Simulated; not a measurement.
Records of electronic-structure calculations.

```cif
data_sihcf
_symmetry_space_group_name_H-M 'P 1'
_symmetry_Int_Tables_number 1
_cell_length_a 3.1436
_cell_length_b 3.1436
_cell_length_c 21.5146
_cell_angle_alpha 90.000
_cell_angle_beta 90.000
_cell_angle_gamma 120.000
_cell_volume 184.12
loop_
_atom_site_label
_atom_site_type_symbol
_atom_site_fract_x
_atom_site_fract_y
_atom_site_fract_z
_atom_site_occupancy
F1 F 0.66667 0.33333 0.41832 1
C2 C 0.66667 0.33333 0.48465 1
Si3 Si 0.33333 0.66667 0.51204 1
H4 H 0.33333 0.66667 0.58168 1
_calc_subject 'H-SiC-F chair monolayer in a perpendicular field'
_calc_method 'plane-wave DFT, PBE-D3(BJ), built-in PAW (and 1 further level or step)'
_calc_program 'unnamed code'
_calc_settings_of_one_run 'cutoff 420 eV, 18×18×1 k-mesh, smearing width 0.02585 eV, 1 layers, stack H-SiC-F chair monolayer'
_calc_cost '4 runs, 58 s in all on 2 threads of Intel Xeon Platinum 8375C at 2.90GHz (Ice Lake), shared host (the runs of this entry)'
_calc_notes 'The program’s warnings: xc potential rough in thin density. Semilocal functionals give gaps that are too small, and excitons are not included.'
_calc_gap_without_field '2.69 eV'
_calc_ionisation_energy_upper_face '5.18 eV'
_calc_electron_affinity_upper_face '2.49 eV'
_calc_step_between_the_vacuum_levels '-2.39 eV'
_calc_equivalent_conductor_thickness_atoms_held '3.61 Å'
```

[Logs are printed without paths, hosts, clocks, repeated set-up lines and the standing remarks that a program may print on its own settings, such as how far it seeks lower states.]

[Hosts, paths, dates, database ids (printed as entryN), source tags and the programs' standing remarks are cut or masked in the printed files.]

[Maps of the electrostatic potential energy from the program leave out the sawtooth potential of an applied field or a dipole correction, so their vacuum need not be flat; planar profiles and work functions include it.]
